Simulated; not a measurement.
Records of electronic-structure calculations.

## Vibrations at V_Al-H2 in AlAs (F-43m)

The cell holds 65 atoms: 31 Al, 32 As and 2 H. Cell: a = 11.456 Å, b = 11.456 Å, c = 11.456 Å, α = 90.0°, β = 90.0°, γ = 90.0°. It derives from AlAs (space group F-43m). Nearest the centre at fractional (0.500, 0.500, 0.500): H65 at 1.22 Å, H64 at 1.23 Å, As53 at 2.29 Å, As46 at 2.29 Å, As31 at 2.73 Å, As8 at 2.74 Å, Al59 at 3.96 Å, Al58 at 3.96 Å. The cell carries charge −1.

| Quantity | Value |
| --- | --- |
| method | plane-wave PAW DFT, PBE; finite-displacement force constants among the atoms nearest to a defect, the others at rest |
| program | unnamed code |
| settings | cutoff 420 eV, 1×1×1 k-mesh, smearing width 0.01 eV, host energy dense -2697.31 eV/atom, host miss at planned k 0.0608964 eV/atom, planned k 1x1x1 Gamma-centred, sites displaced 6, cell from the host's, relaxed in a run of its own |
| cost | 1 run, 13 min in all on 4 threads of Arm Neoverse N1, shared host (the runs of this entry) |
| notes | The cell carries charge −1 in a uniform background. One k-point samples the zone, so gaps and level spacings can miss the band edges. Limits: harmonic modes at zero temperature, the far atoms held, one cell of 65 atoms sampled at the zone centre, and PBE’s own bond lengths, which move frequencies by a few per cent. |
| atoms displaced | 6 |
| highest modes | 2140, 2132, 570, 539 cm⁻¹ |
| highest mode lies on | 2 H atoms, share 0.99 |

The highest mode among the displaced atoms lies at 2140 cm⁻¹, with a share of 0.99 on 2 H atoms. More than 3 % above the host's highest zone-centre mode (382 cm⁻¹, from a linear-response run of the host's unit cell, which may be at another functional or a lower cutoff, so it is good to some per cent) lie 2140 cm⁻¹ (2 H atoms), 2132 cm⁻¹ (2 H atoms), 570 cm⁻¹ (2 H atoms), 539 cm⁻¹ (2 H atoms), 490 cm⁻¹ (2 H atoms), 472 cm⁻¹ (2 H atoms). A mode above the host's spectrum can't spread into the crystal, and holding atoms can only lower the highest mode, so that one is local unless the host has higher modes off the zone centre.

### Vibrations at V_Al-H2 in AlAs (F-43m)

The cell holds 65 atoms: 31 Al, 32 As and 2 H. Its edges and angles: a = 11.456 Å, b = 11.456 Å, c = 11.456 Å, α = 90.0°, β = 90.0°, γ = 90.0°. It derives from AlAs (space group F-43m). Nearest the centre at fractional (0.500, 0.500, 0.500): H64 at 1.22 Å, H65 at 1.22 Å, As53 at 2.40 Å, As46 at 2.41 Å, As8 at 2.73 Å, As31 at 2.73 Å, Al50 at 3.98 Å, Al42 at 3.99 Å.

- method: plane-wave PAW DFT, PBE; finite-displacement force constants among the atoms nearest to a defect, the others at rest
- program: unnamed code
- settings: cutoff 420 eV, 1×1×1 k-mesh, smearing width 0.01 eV, host energy dense -2697.31 eV/atom, host miss at planned k 0.0608964 eV/atom, planned k 1x1x1 Gamma-centred, sites displaced 6, cell from the host's, relaxed in a run of its own
- cost: 1 run, 22 min in all on 4 threads of Arm Neoverse N1, shared host (the runs of this entry)
- notes: The run is spin-polarised, with a total moment of 1.00 μB a cell (absolute 1.13). One k-point samples the zone, so gaps and level spacings can miss the band edges. Limits: harmonic modes at zero temperature, the far atoms held, one cell of 65 atoms sampled at the zone centre, and PBE’s own bond lengths, which move frequencies by a few per cent.
- atoms displaced: 6
- highest modes: 2163, 2159, 559, 530 cm⁻¹
- highest mode lies on: 2 H atoms, share 0.99

The highest mode among the displaced atoms lies at 2163 cm⁻¹, with a share of 0.99 on 2 H atoms. More than 3 % above the host's highest zone-centre mode (382 cm⁻¹, from a linear-response run of the host's unit cell, which may be at another functional or a lower cutoff, so it is good to some per cent) lie 2163 cm⁻¹ (2 H atoms), 2159 cm⁻¹ (2 H atoms), 559 cm⁻¹ (2 H atoms), 530 cm⁻¹ (2 H atoms), 521 cm⁻¹ (2 H atoms), 506 cm⁻¹ (2 H atoms). A mode above the host's spectrum can't spread into the crystal, and holding atoms can only lower the highest mode, so that one is local unless the host has higher modes off the zone centre.

[Hosts, paths, dates, database ids (printed as entryN), source tags and the programs' standing remarks are cut or masked in the printed files.]
